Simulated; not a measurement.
# Germanene monolayer in a perpendicular field

Aim: how the germanene monolayer screens a field along its normal, and what the field does to its bands. A positive field points along +c.

Method: plane-wave DFT, RPBE-D3(BJ), built-in PAW.

### 1. The structure

The cell holds 2 atoms: 2 Ge. Cell: a = 4.060 Å, b = 4.060 Å, c = 18.690 Å, α = 90.0°, β = 90.0°, γ = 120.0°. Vacuum lies along c.

### 2. Relaxing the slab

The starting cell is a guess, so the in-plane lattice and the atoms are relaxed first, with the slab cut off from its images along the normal. The program lengthens the vector along the normal by itself, so c and the volume that it reports differ from the typed ones.

input.yaml

```yaml
crystal:
  lattice:
    - [4.06, 0.0, 0.0]
    - [-2.03, 3.5160631394, 0.0]
    - [0.0, 0.0, 18.69]
  atoms:
    - { symbol: Ge, position: [0.6666666667, 0.3333333333, 0.481540931] }
    - { symbol: Ge, position: [0.3333333333, 0.6666666667, 0.518459069] }
  periodic: [true, true, false]
kpoints:
  mp_grid: { grid: [12, 12, 1] }
hamiltonian:
  xc: rpbe
  dispersion: d3bj
scf:
  occupations: { method: fermi_dirac, width: 0.05 }
  convergence: { dr2_threshold: 1.0e-09 }
relax:
  f_tol: 0.004
  max_steps: 90
  cell: {}
output:
  write_potential: true
  write_density: true
  volumetric_format: npy
```

Run with:

```console
$ dft run input.yaml --threads 2 --pin off --max-ram 3072MiB --backend cpu --events-out ev --progress --plain --runs-dir out
```

Numbers of over 12 decimals in the logs are rounded to 6 here.

Log:

```text
Warning: crystal.periodic: the lattice vector that does not repeat stood 0.000° off the slab's normal, 18.690 Å along it as the deck builds it. The run solves the slab on a vector along the normal, 25.180 Å long, with every atom where it was (on the deck's vector they left 18.00 Å outside them, and the widest stretch free of ions among them is 0.69 Å). A fractional position that the run reports is one of the run's ce [...]
Warning: relax.cell: scf.convergence.dr2_threshold = 1e-9 eV is looser than the 1.7501472314e-10 eV advised for a relaxation that steers and ends on the stress (1e-10 eV for each atom of the cell: 2, times the square of relax.cell.stress_2d_tol = 0.05 N/m over 10.7 Å (the atoms' height at the walk's start and 5 Å past either face), 4.677e-2 GPa, over a crystal's default 0.05). What an SCF threshold leaves in a stress goes as its square root, and in the free energy as the threshold itself, and one threshold admits the most on a small cell: [figures from the program's tests cut] Set scf.convergence.dr2_threshold to 1.7501472314e-10 eV or tighter. [rest of the remark cut]
crystal.periodic: the lattice vector that does not repeat stood 0.000° off the slab's normal, 18.690 Å along it as the deck builds it. The run solves the slab on a vector along the normal, 25.180 Å long, with every atom where it was (on the deck's vector they left 18.00 Å outside them, and the widest stretch free of ions among them is 0.69 Å). A fractional position that the run reports is one of the run's cell, which [...]
Engine: dft, aarch64-unknown-linux-gnu
Pseudopotentials: kind: paw
Pseudopotential: Ge, paw, valence charge 14, recommended cutoff 420 eV (normal), Ge.paw
Functional definition: RPBE
  parameter kappa = 0.804
  parameter beta = 0.066725
  exchange = rpbe_x(kappa = kappa, mu = beta*pi^2/3)
  correlation = pbe_c(beta = beta)
Crystal: 2 atoms, lattice volume = 359.450 Å³
Basis set: ecut = 420 eV, 7045 PW (Γ), exchange–correlation on 60×60×360 points (8 copies of the dense FFT grid, shifted against one another)
Bands: 18, of which v1, the nominal top of the filled ones, is band 14 counted from 1 (13 counted from 0)
Symmetry: 12 space group operations
Space group: P-3m1 (ITA 164), of the structure as read, at distance tolerance 7.1e-5 Å
k-points: 19 of 144
Non-local potential: Ge, projectors of the file, l = 0: 2, l = 1: 2, l = 2: 3, l = 3: 1
PAW form: soft (Blöchl's): semilocal exchange-correlation on the pseudo side does not see the compensation charge
PAW frozen core: Ge, regenerated for the run's functional, and the local potential with it (the file was generated under x = pbe(κ = 0.804, μ = 0.219515), c = pbe(β = 0.066725))
PAW one-centre angular grid: Ge, 590 points (default); XC on 64 Gauss nodes
Initial density: superposition of atomic densities (neutral atoms: chi_scale 0, normalization atom), corrected by the library's trained network
Initial wavefunctions: pseudopotential atomic-orbital guess
Functional: x = rpbe, c = pbe(β = 0.066725)
SCF iter   1: F=—  HF=-8602.528756 eV  |F-HF|=—  |Δ(HF+E_count)|=         —  Δρ=9.85e-4  dr2=3.65e-3  ethr=1.77e-3  ⟨swp⟩=8.1  Hψ=2022  notcnv=0
preconditioner: auto → LDOS  [metal: Δε(μ)=0.475 eV  Ē_g=8.354 eV  σ=0.050 eV  W_gap=0.50  n_scr=14 (ndim 8)  ℏωp=5.5 eV  f_vac=0.806  D(μ)=0.28/eV (n_scr^D=2)  β→1.0]
SCF iter   2: F=—  HF=-8602.526020 eV  |F-HF|=—  |Δ(HF+E_count)|=   2.74e-3  Δρ=6.97e-4  dr2=8.89e-4  ethr=1.30e-5  ⟨swp⟩=3.1  Hψ=968  notcnv=0
SCF iter   3: F=—  HF=-8602.524938 eV  |F-HF|=—  |Δ(HF+E_count)|=   1.08e-3  Δρ=1.52e-4  dr2=6.94e-5  ethr=3.17e-6  ⟨swp⟩=2.4  Hψ=668  notcnv=0
SCF iter   4: F=—  HF=-8602.524873 eV  |F-HF|=—  |Δ(HF+E_count)|=   6.50e-5  Δρ=2.61e-5  dr2=2.68e-6  ethr=2.48e-7  ⟨swp⟩=3.4  Hψ=835  notcnv=0
SCF iter   5: F=—  HF=-8602.524892 eV  |F-HF|=—  |Δ(HF+E_count)|=   1.96e-5  Δρ=6.89e-6  dr2=1.22e-7  ethr=9.57e-9  ⟨swp⟩=2.5  Hψ=482  notcnv=0
SCF iter   6: F=—  HF=-8602.524893 eV  |F-HF|=—  |Δ(HF+E_count)|=   3.09e-7  Δρ=1.03e-6  dr2=4.66e-9  ethr=4.35e-10  ⟨swp⟩=2.8  Hψ=654  notcnv=0
SCF iter   7: F=-8602.524893 eV  HF=-8602.524893 eV  |F-HF|=1.58e-9  |Δ(HF+E_count)|=  7.60e-10  Δρ=3.02e-7  dr2=2.61e-10  ethr=3.57e-12  ⟨swp⟩=11.0  Hψ=2323  notcnv=0
SCF 1 converged in 7 iterations: F = -8602.524893 eV  dr2 = 2.61e-10
  greatest PAW one-centre occupation: 0.998 electrons in one spin orbital (limit 2), on the Ge atom at site 1 (counted from 0), in its partial waves of l = 2
relax step   1: F+E_penalty+E_count = -8602.52489252 eV  Δ(F+E_penalty+E_count) = +0.000e0 eV  max|allowed force component| = 1.484e-1 eV/Å  Δτ_max = 0.0000 Å  P = -2.028 N/m  Ω = 359.450 Å³  fix = [c, alpha, beta]  reactions: c -0.000 N/m  (7 SCF iters, accepted)
Crystal: 2 atoms, lattice volume = 346.610 Å³
Basis set: ecut = 420 eV, 6829 PW (Γ), exchange–correlation on 60×60×360 points (8 copies of the dense FFT grid, shifted against one another)
Initial density: handed on by an earlier stage of this run
Initial wavefunctions: those handed on with the density
iter 1 solved again at ethr=1.61e-5 eV; its pass at ethr=3.10e-3 eV (dr2=4.52e-3 eV) is discarded
SCF iter   1: F=—  HF=-8602.572068 eV  |F-HF|=—  |Δ(HF+E_count)|=         —  Δρ=7.72e-4  dr2=4.75e-3  ethr=1.61e-5  ⟨swp⟩=2.0  Hψ=2321  notcnv=0
preconditioner: auto → LDOS  [insulator: Δε(μ)=0.503 eV  Ē_g=8.536 eV  σ=0.050 eV  W_gap=0.50  n_scr=14 (ndim 8)  ℏωp=5.6 eV  f_vac=0.802  D(μ)=0.28/eV (n_scr^D=2)  ε∞_Penn≈1.4  β→1.0]
SCF iter   2: F=—  HF=-8602.570826 eV  |F-HF|=—  |Δ(HF+E_count)|=   1.24e-3  Δρ=4.22e-4  dr2=1.14e-3  ethr=1.61e-5  ⟨swp⟩=3.8  Hψ=775  notcnv=0
SCF iter   3: F=—  HF=-8602.570424 eV  |F-HF|=—  |Δ(HF+E_count)|=   4.02e-4  Δρ=6.94e-5  dr2=2.01e-5  ethr=4.06e-6  ⟨swp⟩=2.9  Hψ=698  notcnv=0
SCF iter   4: F=—  HF=-8602.570419 eV  |F-HF|=—  |Δ(HF+E_count)|=   5.06e-6  Δρ=2.13e-5  dr2=1.06e-6  ethr=7.17e-8  ⟨swp⟩=3.0  Hψ=716  notcnv=0
SCF iter   5: F=—  HF=-8602.570423 eV  |F-HF|=—  |Δ(HF+E_count)|=   3.74e-6  Δρ=5.81e-6  dr2=8.82e-8  ethr=3.79e-9  ⟨swp⟩=3.3  Hψ=805  notcnv=0
SCF iter   6: F=—  HF=-8602.570423 eV  |F-HF|=—  |Δ(HF+E_count)|=   3.91e-7  Δρ=1.21e-6  dr2=4.08e-9  ethr=3.15e-10  ⟨swp⟩=3.4  Hψ=654  notcnv=0
SCF iter   7: F=-8602.570423 eV  HF=-8602.570423 eV  |F-HF|=4.24e-10  |Δ(HF+E_count)|=   2.05e-8  Δρ=1.13e-7  dr2=5.00e-11  ethr=3.57e-12  ⟨swp⟩=10.7  Hψ=2236  notcnv=0
SCF 2 converged in 7 iterations: F = -8602.570423 eV  dr2 = 5.00e-11
relax step   2: F+E_penalty+E_count = -8602.57042311 eV  Δ(F+E_penalty+E_count) = -4.553e-2 eV  max|allowed force component| = 1.344e-1 eV/Å  Δτ_max = 0.0114 Å  P = -0.981 N/m  Ω = 346.610 Å³  energy of the carried Pulay correction = +2.607e-4 eV  fix = [c, alpha, beta]  reactions: c -0.000 N/m  (7 SCF iters, accepted)
Crystal: 2 atoms, lattice volume = 336.521 Å³
Basis set: ecut = 420 eV, 6685 PW (Γ), exchange–correlation on 60×60×360 points (8 copies of the dense FFT grid, shifted against one another)
iter 1 solved again at ethr=7.27e-6 eV; its pass at ethr=3.10e-3 eV (dr2=2.04e-3 eV) is discarded
SCF iter   1: F=—  HF=-8602.579413 eV  |F-HF|=—  |Δ(HF+E_count)|=         —  Δρ=7.83e-4  dr2=2.14e-3  ethr=7.27e-6  ⟨swp⟩=2.7  Hψ=2332  notcnv=0
preconditioner: auto → LDOS  [insulator: Δε(μ)=0.526 eV  Ē_g=8.711 eV  σ=0.050 eV  W_gap=0.50  n_scr=14 (ndim 8)  ℏωp=5.7 eV  f_vac=0.804  D(μ)=0.28/eV (n_scr^D=2)  ε∞_Penn≈1.4  β→1.0]
SCF iter   2: F=—  HF=-8602.579463 eV  |F-HF|=—  |Δ(HF+E_count)|=   4.99e-5  Δρ=3.09e-4  dr2=4.77e-4  ethr=7.27e-6  ⟨swp⟩=2.6  Hψ=705  notcnv=0
SCF iter   3: F=—  HF=-8602.579290 eV  |F-HF|=—  |Δ(HF+E_count)|=   1.73e-4  Δρ=6.18e-5  dr2=1.47e-5  ethr=1.70e-6  ⟨swp⟩=2.9  Hψ=708  notcnv=0
SCF iter   4: F=—  HF=-8602.579282 eV  |F-HF|=—  |Δ(HF+E_count)|=   7.63e-6  Δρ=1.67e-5  dr2=5.76e-7  ethr=5.26e-8  ⟨swp⟩=2.9  Hψ=679  notcnv=0
SCF iter   5: F=—  HF=-8602.579285 eV  |F-HF|=—  |Δ(HF+E_count)|=   2.92e-6  Δρ=3.70e-6  dr2=3.31e-8  ethr=2.06e-9  ⟨swp⟩=3.5  Hψ=834  notcnv=0
SCF iter   6: F=—  HF=-8602.579285 eV  |F-HF|=—  |Δ(HF+E_count)|=   1.28e-7  Δρ=6.06e-7  dr2=1.13e-9  ethr=1.18e-10  ⟨swp⟩=2.7  Hψ=475  notcnv=0
SCF iter   7: F=-8602.579286 eV  HF=-8602.579286 eV  |F-HF|=1.62e-10  |Δ(HF+E_count)|=   5.10e-9  Δρ=1.35e-7  dr2=4.00e-11  ethr=3.57e-12  ⟨swp⟩=10.1  Hψ=2066  notcnv=0
SCF 3 converged in 7 iterations: F = -8602.579286 eV  dr2 = 4.00e-11
relax step   3: F+E_penalty+E_count = -8602.57928550 eV  Δ(F+E_penalty+E_count) = -8.862e-3 eV  max|allowed force component| = 1.386e-1 eV/Å  Δτ_max = 0.0192 Å  P = +0.342 N/m  Ω = 336.521 Å³  energy of the carried Pulay correction = +4.723e-4 eV  fix = [c, alpha, beta]  reactions: c +0.000 N/m  (7 SCF iters, accepted)
[...]
relax step   4: F+E_penalty+E_count = -8602.58196019 eV  Δ(F+E_penalty+E_count) = -2.675e-3 eV  max|allowed force component| = 5.222e-3 eV/Å  Δτ_max = 0.0153 Å  P = -0.022 N/m  Ω = 338.172 Å³  energy of the carried Pulay correction = +4.373e-4 eV  fix = [c, alpha, beta]  reactions: c -0.000 N/m  (6 SCF iters, accepted)
[...]
relax step   5: F+E_penalty+E_count = -8602.58196946 eV  Δ(F+E_penalty+E_count) = -9.264e-6 eV  max|allowed force component| = 1.086e-4 eV/Å  Δτ_max = 0.0004 Å  P = -0.001 N/m  Ω = 338.028 Å³  energy of the carried Pulay correction = +4.403e-4 eV  fix = [c, alpha, beta]  reactions: c -0.000 N/m  (4 SCF iters, accepted)
Basis set: ecut = 420 eV, 6709 PW (Γ), exchange–correlation on 54×54×360 points (8 copies of the dense FFT grid, shifted against one another)
Initial wavefunctions: pseudopotential atomic-orbital guess (no wavefunctions were taken with the density)
iter 1 solved again at ethr=1.51e-7 eV; its pass at ethr=3.10e-3 eV (dr2=4.22e-5 eV) is discarded
SCF iter   1: F=—  HF=-8602.581607 eV  |F-HF|=—  |Δ(HF+E_count)|=         —  Δρ=1.30e-5  dr2=1.20e-7  ethr=1.51e-7  ⟨swp⟩=5.5  Hψ=3396  notcnv=0
preconditioner: auto → LDOS  [insulator: Δε(μ)=0.517 eV  Ē_g=8.613 eV  σ=0.050 eV  W_gap=0.50  n_scr=14 (ndim 8)  ℏωp=5.7 eV  f_vac=0.804  D(μ)=0.28/eV (n_scr^D=2)  ε∞_Penn≈1.4  β→1.0]
SCF iter   2: F=—  HF=-8602.581543 eV  |F-HF|=—  |Δ(HF+E_count)|=   6.36e-5  Δρ=1.06e-5  dr2=1.70e-7  ethr=4.29e-10  ⟨swp⟩=3.3  Hψ=813  notcnv=0
SCF iter   3: F=—  HF=-8602.581543 eV  |F-HF|=—  |Δ(HF+E_count)|=   2.88e-7  Δρ=2.81e-6  dr2=2.07e-8  ethr=4.29e-10  ⟨swp⟩=2.1  Hψ=623  notcnv=0
SCF iter   4: F=—  HF=-8602.581543 eV  |F-HF|=—  |Δ(HF+E_count)|=   2.86e-8  Δρ=4.94e-7  dr2=5.58e-10  ethr=3.57e-12  ⟨swp⟩=12.8  Hψ=3170  notcnv=0
SCF iter   5: F=-8602.581543 eV  HF=-8602.581543 eV  |F-HF|=4.00e-11  |Δ(HF+E_count)|=  1.96e-10  Δρ=6.06e-8  dr2=1.06e-11  ethr=1.99e-12  ⟨swp⟩=8.8  Hψ=2025  notcnv=0
SCF 6 converged in 5 iterations: F = -8602.581543 eV  dr2 = 1.06e-11
relax step   6: F+E_penalty+E_count = -8602.58154292 eV  Δ(F+E_penalty+E_count) = +4.265e-4 eV  max|allowed force component| = 1.564e-4 eV/Å  Δτ_max = 0.0000 Å  P = -0.001 N/m  Ω = 338.028 Å³  fix = [c, alpha, beta]  reactions: c -0.000 N/m  stress off target by 5.46e-4 N/m on what of the cell is left free  SCF on the basis re-selected at this cell (its energy is not comparable with the rows above)  (5 SCF iters)
basis re-selected at this cell: Δ(F+E_penalty+E_count) = +4.265e-4 eV, ΔP = +0.000 N/m vs the last step (what re-selecting the basis moved, of the pressure what is left beyond the Pulay correction that the steps carried, after the strain that the cell walked since its last selection, with what the two solves' SCF thresholds leave and, on support functions, any second-order correction that the steps lacked; it is no measure of the basis error at this ecutwfc). The dense FFT grid was sized anew with the basis: this SCF ran on 27×27×180 points, the steps before it on 30×30×180, so part of this shift can come from that change (see relax.cell in the input reference). [rest of the remark cut]
SCF converged after 5 iterations
Free energy (F): -8602.581543 eV
Harris-Foulkes:  -8602.581543 eV  (|F-HF|=4.00e-11)
Internal energy: -8602.579573 eV  (E = F + TS)
E sigma→0 (E₀):  -8602.580558 eV
Entropy (-TS):   -0.001970 eV (-0.985 meV/atom)
Fermi energy:    -4.346452 eV
--- Per-component energies (eV) ---
  E_band       = -646.641880
  E_kinetic    = 221.163040
  E_local      = -34461.916687  (includes V_loc(G=0)·N_el)
  E_nonlocal   = 834.019368
  E_hartree    = 16752.814221
  E_xc         = -150.430645
  E_vxc        = -127.422187  (∫ρ·V_xc dr)
  E_paw        = -4048.009941  (= ΣΔE_a)
  E_vpaw       = -618.114163  (= ΣTr[D̂ρ^β])
  E_aug_tail   = 0.000648  (compensation charges beyond the density's cutoff)
  E_ewald      = 12252.184641
  E_disp       = -2.040406  (pairwise vdW)
  E_core_change = -0.363813  (= ΣΔE_core)
  E_smearing   = -0.001970  (= −TS)
  E_closure    = -0.000000  (closes the sum)
  Σ components = -8602.581543   (vs F -8602.581543, Δ=0.00e0)
--- Forces (eV/Å), atoms counted from 1 ---
  atom   1  Ge    -0.00000000     0.00000000    -0.00015643
  atom   2  Ge    -0.00000000     0.00000000     0.00015643
  max |Σ_I F_I| component: 1.85e-17 eV/Å
--- 2D stress c σ (N/m, compression-positive) ---
       -0.000546       0.000000       0.000000
        0.000000      -0.000546      -0.000000
        0.000000      -0.000000      -0.000000
  P = ½ c Tr σ = -0.0005 N/m
--- Band table (eV; the first three rows and the last of 19) ---
  k-point 0: bands = [... 10 lower, -15.8472, -7.9214, -4.6255, -4.6255, -3.1534, -2.1446, -0.3103, -0.2161]
  k-point 1: bands = [... 10 lower, -15.7662, -7.9338, -5.4995, -4.8012, -2.3474, -2.0986, -0.3066, -0.2168]
  k-point 2: bands = [... 10 lower, -15.5247, -8.1928, -6.4549, -5.2012, -2.0323, -1.8585, -0.0117, 0.0860]
  k-point 18: bands = [... 10 lower, -12.5875, -12.5875, -8.1944, -4.3468, -4.3468, 0.1090, 2.3984, 2.3984]
  the weakly bound empty levels are not read free of the cell's end (no_gap_told)
--- Relaxed structure (5 steps of the walk, 5 accepted, 1 SCFs on fresh bases) ---
  F+E_penalty+E_count = -8602.58154292 eV   max|allowed force component| = 1.564e-4 eV/Å   (the final SCF, on the basis selected at the relaxed cell)
  cell:  # Å, volume = 338.0282 Å³
    - [3.937162, 0, 0]
    - [-1.968581, 3.409683, 0]
    - [0, 0, 25.180000]
  atoms:
    - { symbol: Ge, position: [0.666667, 0.333333, 0.357145] }
    - { symbol: Ge, position: [0.333333, 0.666667, 0.385111] }
```

It took 40 s on 2 threads of Arm Neoverse N1, shared host; peak memory 0.57 GiB.

Relaxation path:

```csv
step,energy less that of the first step (eV),largest force component (eV/Å),volume (Å³)
1,0.0000,0.1484,359.45
2,-0.0455,0.1344,346.61
3,-0.0544,0.1386,336.52
4,-0.0571,0.0052,338.17
5,-0.0571,0.0001,338.03
6*,-0.0567,0.0002,338.03
```

Relaxation steps marked * repeat the geometry before them on a plane-wave basis chosen anew for their cell, so energy and pressure can jump there.

Forces are held to the 12 operations that the run works with; a distortion that breaks them can't arise in this run.

```csv
cell as run,before,after,change
a (Å),4.060,3.937,-3.0 %
b (Å),4.060,3.937,-3.0 %
```

The relaxed structure:

```cif
data_structure
_symmetry_space_group_name_H-M 'P 1'
_symmetry_Int_Tables_number 1
_cell_length_a 3.9372
_cell_length_b 3.9372
_cell_length_c 25.1800
_cell_angle_alpha 90.000
_cell_angle_beta 90.000
_cell_angle_gamma 120.000
_cell_volume 338.03
loop_
_atom_site_label
_atom_site_type_symbol
_atom_site_fract_x
_atom_site_fract_y
_atom_site_fract_z
_atom_site_occupancy
Ge1 Ge 0.66667 0.33333 0.35714 1
Ge2 Ge 0.33333 0.66667 0.38511 1
```

This step gave:

```yaml
energy_at_zero_smearing: -8602.5806 eV
```

The lattice constant a goes from 4.060 to 3.937 Å.

(Continued in part 2 of 3.)

[Logs are printed without paths, hosts, clocks, repeated set-up lines and the standing remarks that a program may print on its own settings, such as how far it seeks lower states.]

[Hosts, paths, dates, database ids (printed as entryN), source tags and the programs' standing remarks are cut or masked in the printed files.]

[Maps of the electrostatic potential energy from the program leave out the sawtooth potential of an applied field or a dipole correction, so their vacuum need not be flat; planar profiles and work functions include it.]
